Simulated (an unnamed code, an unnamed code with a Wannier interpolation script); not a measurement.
**YVO4 (I4_1/amd): quasiparticle bands by Wannier interpolation**

G0W0 gives levels on a mesh alone; what do the bands of YVO4 (I4_1/amd) look like between the points?

Calculated with the unnamed code; LDA, Wannier functions and G0W0, plane waves, PAW.

## (1) The structure

It takes space group I4_1/amd (No. 141, tetragonal). Conventional cell: a = 7.100 Å, b = 7.100 Å, c = 6.270 Å, α = 90.00°, β = 90.00°, γ = 90.00°. Nearest to Y lie 8 O at 2.29 to 2.42 Å. Nearest to V lie 4 O at 1.70 Å. Nearest to O lie 1 V at 1.70 Å and 2 Y at 2.29 to 2.42 Å. Farther neighbours and most contacts between anions are not listed.

Geometry: measured cell, ions relaxed with LDA. The runs that relaxed it are not among those shown.

## (2) LDA bands

The cheap functional maps the bands first; the places of the edges decide which points the dearer methods must see.

This step: DFT, LDA, plane waves, PAW; PAW set soft_1.

input.yaml

```yaml
crystal:
  lattice:
    - [-3.55, 3.55, 3.135]
    - [3.55, -3.55, 3.135]
    - [3.55, 3.55, -3.135]
  atoms:
    - { symbol: "Y", position: [0.0, 0.0, 0.0] }
    - { symbol: "Y", position: [0.75, 0.25, 0.5] }
    - { symbol: V, position: [0.5, 0.5, 0.0] }
    - { symbol: V, position: [0.25, 0.75, 0.5] }
    - { symbol: O, position: [0.5094362024, 0.3255804878, 0.1838557146] }
    - { symbol: O, position: [0.0755804878, 0.3917247732, 0.3161442854] }
    - { symbol: O, position: [0.1417247732, 0.3255804878, 0.8161442854] }
    - { symbol: O, position: [0.0755804878, 0.7594362024, 0.6838557146] }
    - { symbol: O, position: [0.2405637976, 0.9244195122, 0.3161442854] }
    - { symbol: O, position: [0.6744195122, 0.4905637976, 0.8161442854] }
    - { symbol: O, position: [0.6082752268, 0.9244195122, 0.6838557146] }
    - { symbol: O, position: [0.6744195122, 0.8582752268, 0.1838557146] }
kpoints:
  mp_grid: { grid: [4, 4, 4] }
  band_path:
    path:
      - [[0.0, 0.0, 0.0], [0.0, 0.0, 0.5], [-0.5, 0.5, 0.5], [0.0, 0.0, 0.0], [0.44496578, 0.44496578, -0.44496578]]
      - [[-0.44496578, 0.55503422, 0.44496578], [-0.5, 0.5, 0.5]]
      - [[0.0, 0.0, 0.5], [0.25, 0.25, 0.25], [0.0, 0.5, 0.0], [0.0, 0.0, 0.0]]
    npoints: 10
hamiltonian:
  xc: lda
  pseudopotentials: { kind: paw, paw: { folder: soft_1 }, xc_functional: pbe }
scf:
  occupations: { method: fermi_dirac, width: 0.02 }
  n_extra_bands: 84
output:
  eigenvalues: true
  fatbands: true
  write_density: true
  write_potential: true
  elf: true
  volumetric_format: npy
```

Command:

```
$ dft run input.yaml --threads 4 --pin off --max-ram 18432MiB --backend cpu --events-out ev --progress --plain --runs-dir out
```

Numbers of over 12 decimals in the logs are rounded to 6 here.

What it wrote:

```text
scf.n_extra_bands = 84 over 48 filled bands (N_el = 96.0): the run solves 132 bands
Engine: dft, aarch64-unknown-linux-gnu
Pseudopotentials: kind: paw
Pseudopotential: Y, paw, valence charge 11, recommended cutoff 420 eV (normal), soft_1/Y.paw
Pseudopotential: V, paw, valence charge 13, recommended cutoff 420 eV (normal), soft_1/V.paw
Pseudopotential: O, paw, valence charge 6, recommended cutoff 420 eV (normal), soft_1/O.paw
Functional definition: SPW92
  exchange = slater_x
  correlation = pw_c
Crystal: 12 atoms, lattice volume = 158.035 Å³
Basis set: ecut = 420 eV, 3063 PW (Γ)
Bands: 132, of which v1, the nominal top of the filled ones, is band 48 counted from 1 (47 counted from 0)
Symmetry: 16 space group operations
Space group: I41/amd (ITA 141), of the structure as read, at distance tolerance 5.4e-5 Å
k-points: 13 of 64
Non-local potential: Y, projectors of the file, l = 0: 3, l = 1: 2, l = 2: 2, l = 3: 1
Non-local potential: V, projectors of the file, l = 0: 3, l = 1: 2, l = 2: 3, l = 3: 1
Non-local potential: O, projectors of the file, l = 0: 2, l = 1: 2, l = 2: 1
PAW form: soft (Blöchl's): semilocal exchange-correlation on the pseudo side does not see the compensation charge
PAW frozen core: Y, regenerated for the run's functional, and the local potential with it (the file was generated under x = pbe(κ = 0.804, μ = 0.219515), c = pbe(β = 0.066725))
PAW frozen core: V, regenerated for the run's functional, and the local potential with it (the file was generated under x = pbe(κ = 0.804, μ = 0.219515), c = pbe(β = 0.066725))
PAW frozen core: O, regenerated for the run's functional, and the local potential with it (the file was generated under x = pbe(κ = 0.804, μ = 0.219515), c = pbe(β = 0.066725))
PAW one-centre angular grid: Y, 590 points (default); XC on 64 Gauss nodes
PAW one-centre angular grid: V, 590 points (default); XC on 64 Gauss nodes
PAW one-centre angular grid: O, 110 points (default); XC on 64 Gauss nodes
Initial density: superposition of atomic densities (chi_scale 0.1, normalization cell, long waves kept (reshape's long-wave potential 0.00 eV rms))
Initial wavefunctions: pseudopotential atomic-orbital guess
Functional: x = slater, c = lda
SCF iter   1: F=—  HF=-17672.598773 eV  |F-HF|=—  |Δ(HF+E_count)|=         —  Δρ=5.33e-2  dr2=5.13e0  ethr=3.10e-3  ⟨swp⟩=5.1  Hψ=6775  notcnv=0  defer=564
preconditioner: auto → Resta (q_TF=auto, 2.511 Å⁻¹)  ε∞=1.9  [insulator: Δε(μ)=2.498 eV  Ē_g=27.016 eV  σ=0.020 eV  W_gap=1.00  n_scr=46 (ndim 8)  ℏωp=25.8 eV  f_vac=0.000  D(μ)=0.00/eV (n_scr^D=0)  ε∞_Penn≈1.9]
SCF iter   2: F=—  HF=-17671.422945 eV  |F-HF|=—  |Δ(HF+E_count)|=    1.18e0  Δρ=2.71e-2  dr2=1.39e0  ethr=3.10e-3  ⟨swp⟩=2.0  Hψ=2032  notcnv=0  defer=1034
SCF iter   3: F=—  HF=-17671.036845 eV  |F-HF|=—  |Δ(HF+E_count)|=   3.86e-1  Δρ=2.93e-3  dr2=1.41e-2  ethr=1.44e-3  ⟨swp⟩=2.2  Hψ=1314  notcnv=0  defer=1036
SCF iter   4: F=—  HF=-17671.037145 eV  |F-HF|=—  |Δ(HF+E_count)|=   3.00e-4  Δρ=4.19e-4  dr2=3.03e-4  ethr=1.47e-5  ⟨swp⟩=2.5  Hψ=1409  notcnv=0  defer=1036
SCF iter   5: F=—  HF=-17671.037242 eV  |F-HF|=—  |Δ(HF+E_count)|=   9.75e-5  Δρ=9.94e-5  dr2=1.08e-5  ethr=3.16e-7  ⟨swp⟩=2.0  Hψ=1006  notcnv=0  defer=1036
SCF iter   6: F=—  HF=-17671.037249 eV  |F-HF|=—  |Δ(HF+E_count)|=   6.78e-6  Δρ=2.02e-5  dr2=5.82e-7  ethr=1.12e-8  ⟨swp⟩=2.0  Hψ=1522  notcnv=0  defer=1036
SCF iter   7: F=-17671.037249 eV  HF=-17671.037249 eV  |F-HF|=1.01e-8  |Δ(HF+E_count)|=   5.03e-8  Δρ=3.89e-6  dr2=1.17e-8  ethr=1.04e-10  ⟨swp⟩=11.3  Hψ=10867  notcnv=0
SCF 1 converged in 7 iterations: F = -17671.037249 eV  dr2 = 1.17e-8
[...]
NSCF: frozen V_eff on 83 k-points
SCF converged after 7 iterations
Free energy (F): -17671.037249 eV
Harris-Foulkes:  -17671.037249 eV  (|F-HF|=1.01e-8)
Internal energy: -17671.037249 eV  (E = F + TS)
E sigma→0 (E₀):  -17671.037249 eV
Fermi energy:    7.469938 eV
--- Per-component energies (eV) ---
  E_band       = -865.175736
  E_kinetic    = 2558.885838
  E_local      = -7420.990476  (includes V_loc(G=0)·N_el)
  E_nonlocal   = 659.449396
  E_hartree    = 2808.873628
  E_xc         = -1145.245657
  E_vxc        = -1424.059251  (∫ρ·V_xc dr)
  E_paw        = -8786.053083  (= ΣΔE_a)
  E_vpaw       = -856.222585  (= ΣTr[D̂ρ^β])
  E_aug_tail   = 0.009001  (compensation charges beyond the density's cutoff)
  E_ewald      = -6348.092738
  E_core_change = 2.126842  (= ΣΔE_core)
  E_smearing   = -0.000000  (= −TS)
  E_closure    = 0.000000  (closes the sum)
  Σ components = -17671.037249   (vs F -17671.037249, Δ=0.00e0)
--- Band table (eV; the first three rows and the last of 13) ---
  k-point 0: bands = [... 44 lower, 5.6118, 5.6155, 5.6155, 6.0168, 8.9125, 9.6569, 9.8823, 9.9455, ... 80 higher]
  k-point 1: bands = [... 44 lower, 5.4166, 5.4868, 5.6318, 5.8851, 9.1807, 9.6646, 9.7770, 10.0230, ... 80 higher]
  k-point 2: bands = [... 44 lower, 5.2299, 5.2299, 5.6468, 5.6468, 9.6387, 9.6387, 9.8149, 9.8149, ... 80 higher]
  k-point 12: bands = [... 44 lower, 5.1967, 5.1967, 5.4504, 5.4504, 9.6982, 9.6982, 10.0023, 10.0023, ... 80 higher]
```

It took 28 s on 4 threads of Arm Neoverse V2, shared host; peak memory 1.3 GiB.

Numbers from this step:

* filled bands: 48
* gap: 2.895 eV
* valence top at: k = (0.044, 0.044, -0.044)
* conduction bottom at: Γ
* least direct gap: 2.896 eV

The gap is indirect, with the least direct gap 0.001 eV higher.

Valence density in the ac plane of the conventional cell at fractional y = 0.500, with atoms of Y and V and O within 0.2 Å of it. It is the smooth field of the valence electrons, not physical close to the nuclei.

Ten steps, logarithmic in the rise over the least value, from '_' (0 e/Å³) to '@' (14 e/Å³), each cell a mean:
```
....________..::**%%@@##==..________....
--::..________..--****++::__________..--
##++::__________..::::::..________..==**
@@%%==..________........________..::**@@
@@%%==--::..______......____..::----**@@
##**++**++==::....----::....--++**++++##
--==**%%%%++--::==++**++--::==##%%##++--
::--**%%%%++----++******==::==##%%##==::
..::==**++==::--********++::--++**++--..
::::::--::....::++******==....::--::::::
++==::........::--======::........::--++
****==::..::----::::::::::----::..--++**
****++::--++**++--::..::++****==::--****
****==::==##%%##++::::--**%%%%**----++**
++==::::==##%%##++======**%%##++--::--++
::::....::==++++++##%%**++++++--......::
....____..::::--**@@@@%%==--::..______..
```
Columns run along a (7.1 Å), rows up along c (6.3 Å), edges of the conventional cell, whose origin can differ from the input's. Atoms in or near the plane, at fractional coordinates: Y at (0.50, 0.50), Y at (0.00, 0.25), V at (0.50, 0.00), V at (0.00, 0.75), O at (0.82, 0.58), O at (0.18, 0.58), O at (0.32, 0.17), O at (0.68, 0.17).

Electrostatic potential energy in the ac plane of the conventional cell at fractional y = 0.500, with atoms of Y and V and O within 0.2 Å of it. With pseudopotentials it is smooth inside the atoms' cores, unlike the true potential.

Values in eV, 9 rows by 16 columns, each cell a mean:
```
  1   6  10  12  11   7 -12 -30 -32 -22   2  10  12  11   8   3
-32 -21   2  10  12  11   8   2   1   6  10  11  11   7 -12 -30
-34 -27  -6   2  10  11   8   4   4   6  10  11   6  -2 -19 -33
 -8  -9 -32 -34  -9   6 -11 -31 -34 -20   2   1 -27 -37 -18  -6
  6   5 -11 -13   2   2 -26 -46 -47 -38  -6   6  -8 -14   0   7
-23 -10   4  10  11   7  -4 -21 -24 -11   4  10  11   7  -4 -20
-47 -37  -6   6  -8 -14   0   7   6   5 -10 -12   2   2 -26 -46
-35 -20   1   1 -27 -37 -18  -5  -7  -9 -32 -35  -9   6 -11 -31
  3   6  10  11   5  -2 -19 -33 -34 -27  -6   2  10  11   8   4
```
Columns run along a (7.1 Å; values clipped at the 3rd and 97th percentile), rows up along c (6.3 Å), edges of the conventional cell, whose origin can differ from the input's. Atoms in or near the plane, at fractional coordinates: Y at (0.50, 0.50), Y at (0.00, 0.25), V at (0.50, 0.00), V at (0.00, 0.75), O at (0.82, 0.58), O at (0.18, 0.58), O at (0.32, 0.17), O at (0.68, 0.17).

## (3) Wannier functions (O:2p V:3d) on 8×8×8

Localised functions give a small Hamiltonian that interpolates between mesh points at no cost.

This step: maximally localised Wannier functions, LDA, plane waves, PAW; PAW set soft_1.

input.yaml, the sections that differ from step 2:

```yaml
kpoints:
  mp_grid: { grid: [4, 4, 4] }
scf:
  occupations: { method: fixed }
  n_extra_bands: 84
output:
  wannier:
    kmesh: [8, 8, 8]
    projections: [{ species: O, l: p, shell: 2 }, { species: V, l: d, shell: 3 }]
    minimise: true
    write_hr: true
    seedname: w
    conv_tol: 1.0e-06
    max_iter: 20000
    stability_check: false
    disentanglement:
      window: [1.62, 14.21]
      frozen_window: [1.62, 11.21]
      conv_tol: 1.0e-08
# crystal, hamiltonian: as in step 2
```

What it wrote:

```text
[...]
Crystal: 12 atoms, lattice volume = 158.035 Å³
Basis set: ecut = 420 eV, 3063 PW (Γ)
Bands: 132, of which v1, the nominal top of the filled ones, is band 48 counted from 1 (47 counted from 0)
Symmetry: 16 space group operations
[...]
k-points: 13 of 64
[...]
SCF iter   1: F=—  HF=-17672.599969 eV  |F-HF|=—  |Δ(HF+E_count)|=         —  Δρ=5.34e-2  dr2=5.14e0  ethr=3.10e-3  ⟨swp⟩=4.0  Hψ=5414  notcnv=0  defer=1037
[...]
SCF iter   9: F=-17671.037249 eV  HF=-17671.037249 eV  |F-HF|=1.62e-8  |Δ(HF+E_count)|=   4.78e-7  Δρ=4.83e-6  dr2=4.45e-8  ethr=1.04e-10  ⟨swp⟩=11.5  Hψ=11995  notcnv=0
SCF 1 converged in 9 iterations: F = -17671.037249 eV  dr2 = 4.45e-8
[...]
NSCF: frozen V_eff on 63 k-points
the Wannier pass solved 63 of the 512 points of its mesh, and has the states at the others by symmetry: states obtained by the crystal's operations at points that were solved too leave a residual of 9.12e-13 eV (read by the count's bands and the next), within 6.67e-6 eV
SCF converged after 9 iterations
Free energy (F): -17671.037249 eV
[...]
Internal energy: -17671.037249 eV  (E = F + TS)
E sigma→0 (E₀):  -17671.037249 eV
Fermi energy:    6.016796 eV
[...]
--- Band table (eV; the first three rows and the last of 13) ---
  k-point 0: bands = [... 44 lower, 5.6118, 5.6155, 5.6155, 6.0168, 8.9123, 9.6568, 9.8822, 9.9454, ... 80 higher]
  k-point 1: bands = [... 44 lower, 5.4166, 5.4868, 5.6318, 5.8850, 9.1805, 9.6645, 9.7769, 10.0229, ... 80 higher]
  k-point 2: bands = [... 44 lower, 5.2298, 5.2298, 5.6467, 5.6467, 9.6386, 9.6386, 9.8147, 9.8147, ... 80 higher]
  k-point 12: bands = [... 44 lower, 5.1966, 5.1966, 5.4503, 5.4503, 9.6981, 9.6981, 10.0022, 10.0022, ... 80 higher]
Wannier search: line search 1 of at most 20000: gauge-dependent spread (as the search counts it) 1.2208825 Å², largest recent change 4.7e-2 Å² against conv_tol 1.0e-6 Å², 0 stops escaped
[...]
```

Elapsed: 3.4 min, on 4 threads; peak memory 4.9 GiB; 12 min of CPU time.

This step gave:

```yaml
gauge_invariant_spread: 34.00 Å²
diagonal_spread: 0.006281 Å²
off_diagonal_spread: 1.010 Å²
total_spread: 35.01 Å²
least_projectability: 0.6232
localisation_steps: 2072
disentanglement_steps: 106
r_m_s_interpolation_error: 2.01e-4 eV
r_m_s_error_near_the_gap: 2.58e-4 eV
```

Near the gap the model misses directly solved bands by 0.3 meV r.m.s. and by 5 meV at most in the window tested. This tests the starting bands, not the corrections carried with them.

Wannier functions, by row:

| function | x (Å) | y (Å) | z (Å) | spread (Å²) | nearest atom | distance (Å) |
| --- | --- | --- | --- | --- | --- | --- |
| 1 | 0 | 1.279 | 1.958 | 0.97 | O5 | 0.087 |
| 2 | 0 | 1.343 | 2.016 | 0.875 | O5 | 0.045 |
| 3 | 0 | 1.444 | 2.002 | 1.094 | O5 | 0.144 |
| 4 | 2.271 | 0 | 0.391 | 0.97 | O6 | 0.087 |
| 5 | 2.106 | 0 | 0.435 | 1.094 | O6 | 0.144 |
| 6 | 2.207 | 0 | 0.449 | 0.875 | O6 | 0.045 |
| 7 | 3.55 | 2.271 | -1.177 | 0.97 | O7 | 0.087 |
| 8 | 3.55 | 2.207 | -1.119 | 0.875 | O7 | 0.045 |
| 9 | 3.55 | 2.106 | -1.133 | 1.094 | O7 | 0.144 |
| 10 | 4.829 | 0 | 0.391 | 0.97 | O8 | 0.087 |
| 11 | 4.994 | 0 | 0.435 | 1.094 | O8 | 0.144 |
| 12 | 4.893 | 0 | 0.449 | 0.875 | O8 | 0.045 |
| 13 | 3.55 | -1.279 | 2.744 | 0.97 | O9 | 0.087 |
| 14 | 3.55 | -1.343 | 2.686 | 0.875 | O9 | 0.045 |
| 15 | 3.55 | -1.444 | 2.7 | 1.094 | O9 | 0.144 |
| 16 | 2.271 | 3.55 | 1.177 | 0.97 | O10 | 0.087 |
| 17 | 2.106 | 3.55 | 1.133 | 1.094 | O10 | 0.144 |
| 18 | 2.207 | 3.55 | 1.119 | 0.875 | O10 | 0.045 |
| 19 | 3.55 | 1.279 | 2.744 | 0.97 | O11 | 0.087 |
| 20 | 3.55 | 1.343 | 2.686 | 0.875 | O11 | 0.045 |
| 21 | 3.55 | 1.444 | 2.7 | 1.094 | O11 | 0.144 |
| 22 | 1.279 | 0 | 4.312 | 0.97 | O12 | 0.087 |
| 23 | 1.444 | 0 | 4.268 | 1.094 | O12 | 0.144 |
| 24 | 1.343 | 0 | 4.254 | 0.875 | O12 | 0.045 |
| 25 | 0 | 0 | 3.135 | 0.85 | V3 | 0 |
| 26 | 0 | 0 | 3.037 | 1.447 | V3 | 0.098 |
| 27 | 0 | 0 | 3.233 | 1.447 | V3 | 0.098 |
| 28 | 0 | 0 | 3.135 | 1.129 | V3 | 0 |
| 29 | 0 | 0 | 3.135 | 0.878 | V3 | 0 |
| 30 | 3.55 | 0 | 1.567 | 0.85 | V4 | 0 |
| 31 | 3.55 | 0 | 1.665 | 1.447 | V4 | 0.098 |
| 32 | 3.55 | 0 | 1.47 | 1.447 | V4 | 0.098 |
| 33 | 3.55 | 0 | 1.567 | 1.129 | V4 | 0 |
| 34 | 3.55 | 0 | 1.568 | 0.878 | V4 | 0 |

Frozen up to 5.20 eV; above it the model need not follow the bands. Electronic bands along the path, in eV, zero at the valence-band top:

| point | band 45 | band 46 | band 47 | band 48 | band 49 | band 50 | band 51 | band 52 |
| --- | --- | --- | --- | --- | --- | --- | --- | --- |
| Γ | -0.41 | -0.40 | -0.40 | 0.00 | 2.90 | 3.64 | 3.86 | 3.93 |
| halfway | -0.60 | -0.53 | -0.39 | -0.13 | 3.16 | 3.65 | 3.76 | 4.01 |
| X | -0.79 | -0.79 | -0.37 | -0.37 | 3.62 | 3.62 | 3.80 | 3.80 |
| halfway | -0.77 | -0.77 | -0.52 | -0.52 | 3.66 | 3.66 | 3.88 | 3.88 |
| M | -0.82 | -0.82 | -0.57 | -0.57 | 3.68 | 3.68 | 3.98 | 3.98 |
| halfway | -0.68 | -0.63 | -0.45 | -0.28 | 3.40 | 3.64 | 3.72 | 4.05 |
| Γ | -0.41 | -0.40 | -0.40 | 0.00 | 2.90 | 3.64 | 3.86 | 3.93 |
| halfway | -0.87 | -0.18 | -0.18 | -0.09 | 3.54 | 3.76 | 3.77 | 3.86 |
| Z | -0.86 | -0.86 | -0.49 | -0.49 | 3.68 | 3.72 | 3.90 | 4.03 |
| jump to Z0 | -0.86 | -0.86 | -0.49 | -0.49 | 3.68 | 3.72 | 3.90 | 4.03 |
| halfway | -0.84 | -0.84 | -0.54 | -0.54 | 3.67 | 3.70 | 3.95 | 4.01 |
| M | -0.82 | -0.82 | -0.57 | -0.57 | 3.68 | 3.68 | 3.98 | 3.98 |
| jump to X | -0.79 | -0.79 | -0.37 | -0.37 | 3.62 | 3.62 | 3.80 | 3.80 |
| halfway | -0.82 | -0.82 | -0.35 | -0.35 | 3.72 | 3.72 | 3.81 | 3.81 |
| P | -0.88 | -0.88 | -0.32 | -0.32 | 3.81 | 3.81 | 3.84 | 3.84 |
| halfway | -0.88 | -0.62 | -0.37 | -0.19 | 3.74 | 3.80 | 3.81 | 3.84 |
| N | -0.89 | -0.78 | -0.16 | -0.15 | 3.69 | 3.80 | 3.80 | 3.83 |
| halfway | -0.56 | -0.41 | -0.26 | -0.05 | 3.25 | 3.70 | 3.84 | 3.91 |
| Γ | -0.41 | -0.40 | -0.40 | 0.00 | 2.90 | 3.64 | 3.86 | 3.93 |

The same for Kohn-Sham, solved directly:

| point | band 45 | band 46 | band 47 | band 48 | band 49 | band 50 | band 51 | band 52 |
| --- | --- | --- | --- | --- | --- | --- | --- | --- |
| Γ | -0.41 | -0.40 | -0.40 | 0.00 | 2.90 | 3.64 | 3.86 | 3.93 |
| X | -0.79 | -0.79 | -0.37 | -0.37 | 3.62 | 3.62 | 3.80 | 3.80 |
| M | -0.82 | -0.82 | -0.57 | -0.57 | 3.68 | 3.68 | 3.98 | 3.98 |
| Γ | -0.41 | -0.40 | -0.40 | 0.00 | 2.90 | 3.64 | 3.86 | 3.93 |
| Z | -0.86 | -0.86 | -0.49 | -0.49 | 3.68 | 3.72 | 3.90 | 4.03 |
| Z0 | -0.86 | -0.86 | -0.49 | -0.49 | 3.68 | 3.72 | 3.90 | 4.03 |
| M | -0.82 | -0.82 | -0.57 | -0.57 | 3.68 | 3.68 | 3.98 | 3.98 |
| X | -0.79 | -0.79 | -0.37 | -0.37 | 3.62 | 3.62 | 3.80 | 3.80 |
| P | -0.88 | -0.88 | -0.32 | -0.32 | 3.81 | 3.81 | 3.84 | 3.84 |
| N | -0.89 | -0.78 | -0.16 | -0.15 | 3.69 | 3.80 | 3.80 | 3.83 |
| Γ | -0.41 | -0.40 | -0.40 | 0.00 | 2.90 | 3.64 | 3.86 | 3.93 |

(Continued in part 2 of 2.)

[Paths, hosts, dates, memory and timing lines, banners, echoed tables and standing remarks are left out of the program output.]

[Logs are printed without paths, hosts, clocks, repeated set-up lines and the standing remarks that a program may print on its own settings, such as how far it seeks lower states.]

[Runs of the session that timed out or met a known fault of the program may be left out.]

[Hosts, paths, dates, database ids (printed as entryN), source tags and the programs' standing remarks are cut or masked in the printed files.]
